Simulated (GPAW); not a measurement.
# Settings that the conductance of an Os chain with an O atom bridging one bond needs, part 3 of 3

Wanted: a convergence study of zero-bias transport through an Os chain with an O atom bridging one bond, with run times.

GPAW 26.7.0; GPAW LCAO, PAW setups; Landauer transmission from Green's functions with principal layers (ASE), zero bias.

So far, transmission at the Fermi level (one spin): step 2 (the reference run) 4.39; step 9 (SCF mesh 1×1×2) 4.37; step 12 (k-points along the lead 17, n lead 3, period 6.84 Å) 4.73; step 13 (k-points along the lead 13, n lead 4, period 9.12 Å) 4.38; step 14 (k-points along the lead 9, n lead 6, period 13.68 Å) 4.39.

### Step 16. Varying the broadening: eta = 1e-06

The broadening keeps the Green's functions finite; too large a value absorbs electrons where channels are open and leaks them where none are.

This step: GPAW LCAO, PAW setups; Landauer transmission from Green's functions with principal layers (ASE), zero bias (GPAW 26.7.0).

run.py

```python
import json
import numpy as np
from ase import Atoms
from ase.transport.calculators import TransportCalculator
from gpaw import GPAW, FermiDirac
from gpaw.lcao.tools import get_lcao_hamiltonian
from scipy.linalg import eigh

# The junction with lead layers at both ends, along the third cell vector
device = Atoms(
    ['Os', 'Os', 'Os', 'Os', 'Os', 'Os', 'Os', 'O', 'Os', 'Os', 'Os', 'Os', 'Os', 'Os', 'Os'],
    positions=[
        [4.50000, 4.50000, 1.14000],
        [4.50000, 4.50000, 3.42000],
        [4.50000, 4.50000, 5.70000],
        [4.50000, 4.50000, 7.98000],
        [4.50000, 4.50000, 10.26000],
        [4.50000, 4.50000, 12.54000],
        [4.50000, 4.50000, 14.82000],
        [5.57087, 4.50000, 16.06000],
        [4.50000, 4.50000, 17.30000],
        [4.50000, 4.50000, 19.58000],
        [4.50000, 4.50000, 21.86000],
        [4.50000, 4.50000, 24.14000],
        [4.50000, 4.50000, 26.42000],
        [4.50000, 4.50000, 28.70000],
        [4.50000, 4.50000, 30.98000]],
    cell=[[9.0, 0.0, 0.0], [0.0, 9.0, 0.0], [0.0, 0.0, 32.12]],
    pbc=True)

# One principal layer of the lead: the first 5 atoms of the device
lead = Atoms(
    ['Os', 'Os', 'Os', 'Os', 'Os'],
    positions=[
        [4.50000, 4.50000, 1.14000],
        [4.50000, 4.50000, 3.42000],
        [4.50000, 4.50000, 5.70000],
        [4.50000, 4.50000, 7.98000],
        [4.50000, 4.50000, 10.26000]],
    cell=[[9.0, 0.0, 0.0], [0.0, 9.0, 0.0], [0.0, 0.0, 11.4]],
    pbc=True)

settings = dict(mode='lcao', basis='dzp', xc='PBE', h=0.18,
                occupations=FermiDirac(0.1), maxiter=250,
                mixer=dict(beta=0.1, nmaxold=8, weight=100.0),
                convergence=dict(density=0.0001))
energies = np.arange(-2, 2 + 1e-9, 0.05)
eta = 1e-06
n1, n2 = 1, 1
# k and -k transmit alike, so half of the mesh across the current serves
mesh = [(i, j) for i in range(n1) for j in range(n2) if (i, j) <= (-i % n1, -j % n2)]
weights = np.array([1 if (i, j) == (-i % n1, -j % n2) else 2 for i, j in mesh]) / (n1 * n2)

# [... helper functions left out ...]
fermi_lead = ground_state(lead, (1, 1, 10), 'lead.txt')
fermi_device = ground_state(device, (1, 1, 3), 'device.txt')
# [... loop over the mesh left out, but for ...]
        # Shift the lead onto the potential of the device's first layer
        shift = ((H[:, 0, 0] - H0[:, 0, 0]) / S0[0, 0]).real.mean()
# [...]
kT = 8.617333e-5 * 300
bias = [0.1, 0.2, 0.5, 1.0, 1.5, 2.0]
# [... integrals and printing left out ...]
```

Started as:

```
> OMP_NUM_THREADS=1 OPENBLAS_NUM_THREADS=1 python run.py
```

What it wrote:

```text
basis functions: device 391, principal layer 135
Fermi level: lead -3.4537 eV, device -3.4200 eV; lead shifted by -0.0038 eV
largest coupling past the next layer 1.09e-06 eV, largest misfit of the first layer 0.055 eV
  E-E_F (eV)   T (one spin)  [channel counts left out]
    -2.000    1.9055e+00
    -1.950    1.9663e+00
    -1.900    2.0246e+00
    -1.850    2.0811e+00
    -1.800    2.1367e+00
    -1.750    2.1928e+00
    -1.700    2.2515e+00
    -1.650    2.3148e+00
    -1.600    2.3852e+00
    -1.550    2.4655e+00
    -1.500    2.5596e+00
    -1.450    2.6725e+00
    -1.400    2.8062e+00
    -1.350    2.8957e+00
    -1.300    3.2769e+00
    -1.250    4.0730e+00
[...]
1.650    1.1150e+00
     1.700    1.0915e+00
     1.750    1.0715e+00
     1.800    1.0548e+00
     1.850    1.0410e+00
     1.900    1.0299e+00
     1.950    1.0213e+00
     2.000    1.0149e+00
conductance at 300 K: 4.3875 G0 a cell; thermopower 2.099 uV/K
current from the zero-bias T(E) at 0.1 V: 33.978 uA
current from the zero-bias T(E) at 0.2 V: 67.857 uA
current from the zero-bias T(E) at 0.5 V: 167.79 uA
current from the zero-bias T(E) at 1.0 V: 319.73 uA
current from the zero-bias T(E) at 1.5 V: 457.41 uA
current from the zero-bias T(E) at 2.0 V: 591.78 uA
```

Wall time 2.9 min (1 thread of Arm Neoverse V2, shared host); peak memory 1.9 GiB.

This step gave:

```
conductance                                    : 4.388 G₀
largest coupling past the next principal layer : 1.09e-6 eV
largest misfit of the first principal layer    : 0.05549 eV
shift that aligns the lead                     : -0.003850 eV
basis functions of a principal layer           : 135
transmission at the Fermi level (one spin)     : 4.394
```

One spin. Transmission, zone mean against energy, zero at the Fermi level:

energy (eV), transmission, zone mean and a bar from the least value:
```
   -2.000       1.91 #######
   -1.800       2.14 #########
   -1.600       2.39 ###########
   -1.400       2.81 ##############
   -1.200       4.34 ###########################
   -1.000       4.72 ##############################
   -0.900       4.75 ##############################
   -0.800       4.72 ##############################
   -0.600       4.61 #############################
   -0.400       4.56 #############################
   -0.200       4.55 ############################
    0.000       4.39 ###########################
    0.200       4.03 ########################
    0.400       3.24 ##################
    0.600       2.50 ############
    0.800       2.29 ##########
    1.000       2.07 ########
    1.200       1.80 ######
    1.400       1.31 ##
    1.600       1.14 #
    1.800       1.05 
    2.000       1.01
```

Not self-consistent under bias; the bias window is split evenly. Table of current through one cell, from the zero-bias transmission by bias:

```csv
bias (V),"current through one cell, from the zero-bias transmission (mA)"
0.100,0.0340
0.200,0.0679
0.500,0.168
1.000,0.320
1.500,0.457
2.000,0.592
```

The conductance equals that of the base run to 0.2 %.

### Step 17. Varying the broadening: eta = 0.001

Changes to run.py since step 16:

```diff
@@ -47,3 +47,3 @@
 energies = np.arange(-2, 2 + 1e-9, 0.05)
-eta = 1e-06
+eta = 0.001
 n1, n2 = 1, 1
```

What it wrote:

```text
basis functions: device 391, principal layer 135
Fermi level: lead -3.4537 eV, device -3.4200 eV; lead shifted by -0.0038 eV
largest coupling past the next layer 1.09e-06 eV, largest misfit of the first layer 0.055 eV
  E-E_F (eV)   T (one spin)  [channel counts left out]
    -2.000    1.8835e+00
    -1.950    1.9439e+00
    -1.900    2.0018e+00
    -1.850    2.0578e+00
    -1.800    2.1130e+00
    -1.750    2.1686e+00
    -1.700    2.2266e+00
    -1.650    2.2891e+00
    -1.600    2.3583e+00
    -1.550    2.4371e+00
    -1.500    2.5289e+00
    -1.450    2.6384e+00
    -1.400    2.7656e+00
    -1.350    2.8410e+00
    -1.300    3.1344e+00
    -1.250    3.9318e+00
[...]
1.650    1.1069e+00
     1.700    1.0834e+00
     1.750    1.0635e+00
     1.800    1.0468e+00
     1.850    1.0330e+00
     1.900    1.0219e+00
     1.950    1.0132e+00
     2.000    1.0066e+00
conductance at 300 K: 4.3113 G0 a cell; thermopower 2.135 uV/K
current from the zero-bias T(E) at 0.1 V: 33.387 uA
current from the zero-bias T(E) at 0.2 V: 66.676 uA
current from the zero-bias T(E) at 0.5 V: 164.85 uA
current from the zero-bias T(E) at 1.0 V: 314.17 uA
current from the zero-bias T(E) at 1.5 V: 449.83 uA
current from the zero-bias T(E) at 2.0 V: 581.95 uA
```

Elapsed: 2.7 min, on 1 thread; peak memory 1.9 GiB.

This step gave:

```yaml
conductance: 4.311 G₀
transmission_at_the_fermi_level_one_spin: 4.318
```

One spin. Transmission, zone mean against energy, zero at the Fermi level:

energy (eV), transmission, zone mean and a bar from the least value:
```
    -2.00       1.88 #######
    -1.85       2.06 #########
    -1.70       2.23 ##########
    -1.60       2.36 ###########
    -1.45       2.64 #############
    -1.30       3.13 ##################
    -1.15       4.38 ############################
    -1.05       4.57 #############################
    -0.90       4.65 ##############################
    -0.75       4.61 ##############################
    -0.60       4.53 #############################
    -0.50       4.50 #############################
    -0.35       4.49 #############################
    -0.20       4.47 ############################
    -0.05       4.37 ############################
     0.00       4.32 ###########################
     0.05       4.25 ###########################
     0.20       3.96 ########################
     0.35       3.44 ####################
     0.50       2.57 #############
     0.60       2.47 ############
     0.75       2.32 ###########
     0.90       2.16 ##########
     1.05       1.99 ########
     1.15       1.85 #######
     1.30       1.44 ####
     1.45       1.25 ##
     1.60       1.13 #
     1.70       1.08 #
     1.85       1.03 
     2.00       1.01
```

Not self-consistent under bias; the bias window is split evenly. The current through one cell, from the zero-bias transmission by bias:

```csv
bias (V),"current through one cell, from the zero-bias transmission (mA)"
0.100,0.0334
0.200,0.0667
0.500,0.165
1.000,0.314
1.500,0.450
2.000,0.582
```

The conductance, 4.31 G₀, lies 1.6 % below that of the base run.

### Step 18. Varying the broadening: eta = 0.01

Changes to run.py since step 17:

```diff
@@ -47,3 +47,3 @@
 energies = np.arange(-2, 2 + 1e-9, 0.05)
-eta = 0.001
+eta = 0.01
 n1, n2 = 1, 1
```

What it wrote:

```text
basis functions: device 391, principal layer 135
Fermi level: lead -3.4537 eV, device -3.4200 eV; lead shifted by -0.0038 eV
largest coupling past the next layer 1.09e-06 eV, largest misfit of the first layer 0.055 eV
  E-E_F (eV)   T (one spin)  [channel counts left out]
    -2.000    1.7097e+00
    -1.950    1.7662e+00
    -1.900    1.8202e+00
[...]
1.950    9.5520e-01
     2.000    9.4705e-01
conductance at 300 K: 3.7095 G0 a cell; thermopower 2.398 uV/K
current from the zero-bias T(E) at 0.1 V: 28.726 uA
current from the zero-bias T(E) at 0.2 V: 57.359 uA
current from the zero-bias T(E) at 0.5 V: 141.71 uA
current from the zero-bias T(E) at 1.0 V: 270.75 uA
current from the zero-bias T(E) at 1.5 V: 390.27 uA
current from the zero-bias T(E) at 2.0 V: 504.89 uA
```

Wall time 2.6 min (1 thread); peak memory 1.9 GiB.

The conductance, 3.71 G₀, lies 15 % below that of the base run.

### Step 19. Broadening: eta = 0.05

Changes to run.py since step 18:

```diff
@@ -47,3 +47,3 @@
 energies = np.arange(-2, 2 + 1e-9, 0.05)
-eta = 0.01
+eta = 0.05
 n1, n2 = 1, 1
```

What it wrote:

```text
basis functions: device 391, principal layer 135
Fermi level: lead -3.4537 eV, device -3.4200 eV; lead shifted by -0.0038 eV
largest coupling past the next layer 1.09e-06 eV, largest misfit of the first layer 0.055 eV
  E-E_F (eV)   T (one spin)  [channel counts left out]
    -2.000    1.3707e+00
    -1.950    1.4168e+00
    -1.900    1.4563e+00
[...]
1.950    1.0241e+00
     2.000    1.0138e+00
conductance at 300 K: 2.3507 G0 a cell; thermopower 2.233 uV/K
current from the zero-bias T(E) at 0.1 V: 18.204 uA
current from the zero-bias T(E) at 0.2 V: 36.358 uA
current from the zero-bias T(E) at 0.5 V: 90.031 uA
current from the zero-bias T(E) at 1.0 V: 175.7 uA
current from the zero-bias T(E) at 1.5 V: 258.51 uA
current from the zero-bias T(E) at 2.0 V: 335.92 uA
```

Run time: 2.6 min. Hardware: 1 thread; peak memory 1.9 GiB.

One spin. The transmission, zone mean by energy, zero at the Fermi level:

energy (eV), transmission, zone mean and a bar from the least value:
```
    -2.00       1.37 #######
    -1.85       1.49 ##########
    -1.70       1.59 ############
    -1.60       1.66 #############
    -1.45       1.75 ###############
    -1.30       1.67 ##############
    -1.15       1.94 ###################
    -1.05       2.12 #######################
    -0.90       2.29 ###########################
    -0.75       2.39 #############################
    -0.60       2.43 #############################
    -0.50       2.45 ##############################
    -0.35       2.46 ##############################
    -0.20       2.45 ##############################
    -0.05       2.39 ############################
     0.00       2.35 ############################
     0.05       2.32 ###########################
     0.20       2.16 ########################
     0.35       1.96 ####################
     0.50       1.90 ##################
     0.60       1.87 ##################
     0.75       1.78 ################
     0.90       1.68 ##############
     1.05       1.56 ###########
     1.15       1.46 #########
     1.30       1.30 ######
     1.45       1.19 ####
     1.60       1.12 ##
     1.70       1.09 #
     1.85       1.05 #
     2.00       1.01
```

The conductance, 2.35 G₀, lies 46 % below that of the base run.

### Step 20. Convergence in the broadening

The runs and the base run on one axis.

This step: convergence of the conductance (GPAW 26.7.0).

Table of conductance by log10 of the broadening in eV:

```csv
log10 of the broadening in eV,conductance (G₀)
-6.00,4.39
-4.00,4.38
-3.00,4.31
-2.00,3.71
-1.30,2.35
```

### Step 21. Summary of results

```json
{
  "conductance at the base settings": "4.38 G₀",
  "range over the k-points along the lead (2 to 30)": "4.38 to 4.39 G₀",
  "range over the k-points along the junction cell (1 to 6)": "4.35 to 4.39 G₀",
  "range over the periods in a principal layer (3 to 6)": "4.38 to 4.70 G₀",
  "range over the broadening (1.0e-6 to 0.05 eV)": "2.35 to 4.39 G₀"
}
```

**Reading.** At the base settings the conductance, averaged at 300 K, is 4.38 G₀. In the k-points along the lead, no value tried moves the conductance by 3 %. In the k-points along the junction cell, no value tried moves the conductance by 3 %. In the periods in a principal layer, 4 already gives the conductance within 3 % of the finest value tried; currents at finite bias may need more. In the broadening, 0.001 eV already gives the conductance within 3 % of the finest value tried; currents at finite bias may need more. T is read at the junction's Fermi level after the lead is aligned to it, so the test of the lead's mesh is blind to a shift of the lead's own level. Over the ranges tried, the broadening moves it most, counted as a ratio. The geometry was built from estimated bond lengths and not relaxed, so the numbers describe this model structure. The run had no spin polarisation, so a magnetic state, which chains and small molecules with open shells often have, wasn't tested. Spin-orbit coupling is left out, which matters for the heavy atoms here. An evenly spaced straight chain is an idealisation: free chains tend to dimerise, zigzag or, where a band edge lies near the Fermi level, turn magnetic. The currents use the zero-bias T(E) throughout, which holds only while the bias is small against the distance to the nearest feature. The thermopower isn't quoted: it samples T(E) farther from the Fermi level than the conductance does, and the energy grid wasn't tested for it.

[Logs are printed without paths, hosts, clocks, repeated set-up lines and the standing remarks that a program may print on its own settings, such as how far it seeks lower states.]

[Hosts, paths, dates, database ids (printed as entryN), source tags and the programs' standing remarks are cut or masked in the printed files.]
